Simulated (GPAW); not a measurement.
# Cutoff, mesh and smearing for C/Au(100), part 2 of 2

Aim: the settings at which the work function of C/Au(100) stops moving.

GPAW 26.7.0; GPAW, PAW setups; slab in vacuum.

So far, upper work function (eV): 4.39 in steps 2, 3 and 6.

### Step 9. K mesh 16×16: kpts = [16, 16]

run.py reads:

```python
import json
import numpy as np
from ase import Atoms
from gpaw import GPAW, PW

slab = Atoms(
    ['Au', 'Au', 'Au', 'Au', 'C'],
    positions=[
        [1.44250, 1.44250, 7.00000],
        [0.00000, 0.00000, 9.04000],
        [1.44250, 1.44250, 11.22240],
        [-0.00000, -0.00000, 14.06828],
        [1.44250, 1.44250, 13.36892]],
    cell=[[2.885, 0.0, 0.0], [0.0, 2.885, 0.0], [0.0, 0.0, 20.69689]],
    pbc=[True, True, False])

slab.calc = GPAW(mode=PW(500), xc='PBE', kpts={'size': (16, 16, 1), 'gamma': True},
                 occupations={'name': 'fermi-dirac', 'width': 0.1}, nbands='140%',
                 convergence={'density': 1e-05}, maxiter=200,
                 poissonsolver={'dipolelayer': 'xy'},
                 symmetry={'tolerance': 1e-3}, txt='slab.txt')
result = {}
energy = slab.get_potential_energy()
fermi = slab.calc.get_fermi_level()
v = slab.calc.get_electrostatic_potential().mean((0, 1)) - fermi
n = slab.calc.get_pseudo_density().mean((0, 1))
L = slab.cell[2, 2]
z = np.arange(len(v)) * L / len(v)
low, high = slab.positions[:, 2].min(), slab.positions[:, 2].max()
below, above = np.interp([low - 4.8, high + 4.8], z, v)
slopes = [np.interp(x, z, np.gradient(v, z)) for x in (low - 4.8, high + 4.8)]
eps = np.array([[slab.calc.get_eigenvalues(k, s) for k in range(len(slab.calc.get_ibz_k_points()))]
                for s in range(slab.calc.get_number_of_spins())]) - fermi
top, bottom = eps[eps < 0].max(), eps[eps > 0].min()
dipole = slab.get_dipole_moment()[2]
print(f'energy {energy:.4f} eV, Fermi level {fermi:.4f} eV, dipole {dipole:.5f} e A')
print(f'potential 4.8 A off the faces, from the Fermi level: lower {below:.4f} eV, upper {above:.4f} eV')
print(f'slope of the potential there: lower {slopes[0]:.5f}, upper {slopes[1]:.5f} eV/A')
print(f'nearest levels on the mesh: {top:.4f} and {bottom:.4f} eV')
print('magnetic moment', round(slab.get_magnetic_moment(), 3))
result.update(energy=energy, fermi=fermi, dipole=dipole, below=below, above=above, slopes=slopes, edges=[top, bottom],
              z=z.tolist(), v=v.tolist(), n=n.tolist(), positions=slab.positions.tolist(),
              forces=slab.get_forces(apply_constraint=False).tolist(), moments=slab.get_magnetic_moments().tolist())
json.dump(result, open('result.json', 'w'))
```

On the command line:

```bash
OMP_NUM_THREADS=1 OPENBLAS_NUM_THREADS=1 python run.py
```

Wall time 4.7 min (1 thread of Arm Neoverse V1, shared host); peak memory 0.32 GiB.

This step gave:

* dipole along the normal: 0.03072 e·Å
* levels nearest the Fermi level on the mesh: -0.04591, 0.001583 eV from the Fermi level
* upper work function: 4.333 eV
* lower work function: 5.005 eV

Electrostatic potential energy of an electron (without an applied field's), less the Fermi level, planar mean against z:

z (Å), electrostatic potential energy of an electron (without an applied field's), less the Fermi level, planar mean (eV) and a bar from the least value:
```
      0.0        4.7 ##############################
      0.5        5.0 ##############################
      1.0        5.0 ##############################
      1.5        5.0 ##############################
      2.0        5.0 ##############################
      2.5        5.0 ##############################
      3.0        5.0 ##############################
      3.5        5.0 ##############################
      4.0        5.0 ##############################
      4.5        5.0 ##############################
      5.0        4.8 ##############################
      5.5        4.2 #############################
      6.0        1.4 ##########################
      6.5       -8.6 ################
      7.0      -19.5 ####
      7.5       -9.2 ###############
      8.0       -1.5 #######################
      8.5       -8.3 ################
      9.0      -19.7 ####
      9.5      -10.4 ##############
     10.0       -0.8 ########################
     10.5       -3.9 #####################
     11.0      -16.8 #######
     11.5      -15.4 ########
     12.0       -2.1 ######################
     12.5        1.8 ###########################
     13.0       -5.0 ###################
     13.5      -19.3 ####
     14.0      -23.2 
     14.5      -12.3 ############
     15.0       -0.2 ########################
     15.5        3.3 ############################
     16.0        4.1 #############################
     16.5        4.3 #############################
     17.0        4.3 #############################
     17.5        4.3 #############################
     18.0        4.3 #############################
     18.5        4.3 #############################
     19.0        4.3 #############################
     19.5        4.3 #############################
     20.0        4.3 #############################
     20.5        4.5 #############################
```

The upper face's work function is 4.333 eV, against 4.391 eV in the first plane-wave PBE run at this geometry.

### Step 10. Scheme Fermi-Dirac, smearing 0.01

Smearing changes the occupations near the Fermi level, and with them the level itself. Smearing helps the SCF of a metal converge, but it blurs occupations at band edges near the Fermi level.

Edit run.py of step 9 so:

```diff
@@ -16,4 +16,4 @@
 
-slab.calc = GPAW(mode=PW(500), xc='PBE', kpts={'size': (16, 16, 1), 'gamma': True},
-                 occupations={'name': 'fermi-dirac', 'width': 0.1}, nbands='140%',
+slab.calc = GPAW(mode=PW(500), xc='PBE', kpts={'size': (11, 11, 1), 'gamma': True},
+                 occupations={'name': 'fermi-dirac', 'width': 0.01}, nbands='140%',
                  convergence={'density': 1e-05}, maxiter=200,
```

Elapsed: 2.3 min, on 1 thread; peak memory 0.24 GiB.

This step gave:

```yaml
dipole_along_the_normal: 0.02410 e·Å
levels_nearest_the_fermi_level_on_the_mesh: -0.008577, 7.38e-4 eV from the Fermi level
upper_work_function: 4.410 eV
lower_work_function: 4.938 eV
```

The electrostatic potential energy of an electron (without an applied field's), less the Fermi level, planar mean by z:

z (Å), electrostatic potential energy of an electron (without an applied field's), less the Fermi level, planar mean (eV) and a bar from the least value:
```
      0.0        4.7 ##############################
      0.5        4.9 ##############################
      1.0        4.9 ##############################
      1.5        4.9 ##############################
      2.0        4.9 ##############################
      2.5        4.9 ##############################
      3.0        4.9 ##############################
      3.5        4.9 ##############################
      4.0        4.9 ##############################
      4.5        4.9 ##############################
      5.0        4.7 ##############################
      5.5        4.1 #############################
      6.0        1.4 ##########################
      6.5       -8.7 ###############
      7.0      -19.5 ####
      7.5       -9.2 ###############
      8.0       -1.5 #######################
      8.5       -8.3 ################
      9.0      -19.7 ####
      9.5      -10.4 ##############
     10.0       -0.8 ########################
     10.5       -3.8 #####################
     11.0      -16.7 #######
     11.5      -15.3 ########
     12.0       -2.0 #######################
     12.5        1.9 ###########################
     13.0       -4.9 ###################
     13.5      -19.2 ####
     14.0      -23.1 
     14.5      -12.2 ############
     15.0       -0.1 #########################
     15.5        3.4 ############################
     16.0        4.2 #############################
     16.5        4.4 #############################
     17.0        4.4 #############################
     17.5        4.4 #############################
     18.0        4.4 #############################
     18.5        4.4 #############################
     19.0        4.4 #############################
     19.5        4.4 #############################
     20.0        4.4 #############################
     20.5        4.5 ##############################
```

The upper face's work function is 4.410 eV, against 4.391 eV in the first plane-wave PBE run at this geometry.

### Step 11. All levels side by side

Times are for 1 thread of Arm Neoverse V1, shared host. Results by setting:

| no. | run | upper work function (eV) | lower work function (eV) | time | memory (GiB) |
| --- | --- | --- | --- | --- | --- |
| 1 | pw | 4.391 | 4.990 | 1.8 min | 0.24 |
| 2 | cutoff 700 | 4.391 | 4.990 | 3.5 min | 0.33 |
| 3 | k mesh 16×16 | 4.333 | 5.005 | 4.7 min | 0.32 |
| 4 | scheme Fermi-Dirac, smearing 0.01 | 4.410 | 4.938 | 2.3 min | 0.24 |

### Step 12. Without the dipole layer

The dipole layer is taken out and the cell repeats along the normal.

Edit run.py of step 10 so:

```diff
@@ -14,8 +14,7 @@
     cell=[[2.885, 0.0, 0.0], [0.0, 2.885, 0.0], [0.0, 0.0, 20.69689]],
-    pbc=[True, True, False])
+    pbc=[True, True, True])
 
 slab.calc = GPAW(mode=PW(500), xc='PBE', kpts={'size': (11, 11, 1), 'gamma': True},
-                 occupations={'name': 'fermi-dirac', 'width': 0.01}, nbands='140%',
+                 occupations={'name': 'fermi-dirac', 'width': 0.1}, nbands='140%',
                  convergence={'density': 1e-05}, maxiter=200,
-                 poissonsolver={'dipolelayer': 'xy'},
                  symmetry={'tolerance': 1e-3}, txt='slab.txt')
```

Elapsed: 92 s, on 1 thread; peak memory 0.24 GiB.

The run finished. A setting was moved off its sound value on purpose, so it serves as a test and not as the result.

The fault put into the input: no dipole layer on a slab with a dipole, so the vacuum potential tilts and no work function is defined (dipole = false and pbc_z = true).

Side by side:

| quantity | this run | sound run | difference |
| --- | --- | --- | --- |
| dipole along the normal (e·Å) | 0.052449 | 0.027374 | 0.0251 |

The two runs differ clearly in the dipole along the normal: 0.0524 e·Å against 0.0274 e·Å.

### Step 13. Side by side

Results and costs are gathered.

This step: comparison of work functions, dipole and cost (GPAW 26.7.0).

Ladder, by row:

| step | code | work function, upper (eV) | work function, lower (eV) | dipole (e Å) | wall time (s) | peak memory (GiB) | threads |
| --- | --- | --- | --- | --- | --- | --- | --- |
| pw | GPAW | 4.391 | 4.99 | 0.02737 | 110.6 | 0.24 | 1 |
| ecut200 | GPAW | 4.443 | 5.027 | 0.0298 | 33.19 | 0.15 | 1 |
| ecut300 | GPAW | 4.401 | 4.994 | 0.02721 | 57.29 | 0.18 | 1 |
| ecut700 | GPAW | 4.391 | 4.989 | 0.02734 | 207.4 | 0.33 | 1 |
| k4 | GPAW | 4.082 | 5.258 | 0.05394 | 56.63 | 0.19 | 1 |
| k7 | GPAW | 4.344 | 5.093 | 0.03431 | 56.11 | 0.2 | 1 |
| k16 | GPAW | 4.333 | 5.005 | 0.03072 | 284.6 | 0.32 | 1 |
| smear | GPAW | 4.41 | 4.938 | 0.0241 | 137.8 | 0.24 | 1 |
| nodip | GPAW | - | - | 0.05245 | 92.34 | 0.24 | 1 |

### Step 14. Outcome

- work function, upper and lower face: 4.391 and 4.990 eV
- dipole along the normal: 0.0274 e Å

What this shows: With plane waves and PBE the work function is 4.39 eV on the upper face and 4.99 eV on the lower. The two faces differ by 0.60 eV, the step that the slab's dipole makes (e p/(ε0 A) gives 0.60 eV), so the dipole layer is needed. The other smearing (Fermi-Dirac of 0.01 eV in place of Fermi-Dirac of 0.1) moves the two faces by 0.019 and -0.052 eV on the same mesh; a mesh is converged only for its smearing. Over the sound runs of the table the upper face's work function spans 4.333 (k16) to 4.410 eV (smear). The densest mesh tried gives 4.333 and 5.005 eV on the two faces, so the base mesh isn't converged. The cell of 8.32 Å² holds one C, started on one chosen site; other sites and coverages weren't tried. The in-plane lattice was kept as typed, which isn't the functional's own and leaves some strain; spin-orbit coupling and temperature are left out.

[Logs are printed without paths, hosts, clocks, repeated set-up lines and the standing remarks that a program may print on its own settings, such as how far it seeks lower states.]

[Hosts, paths, dates, database ids (printed as entryN), source tags and the programs' standing remarks are cut or masked in the printed files.]
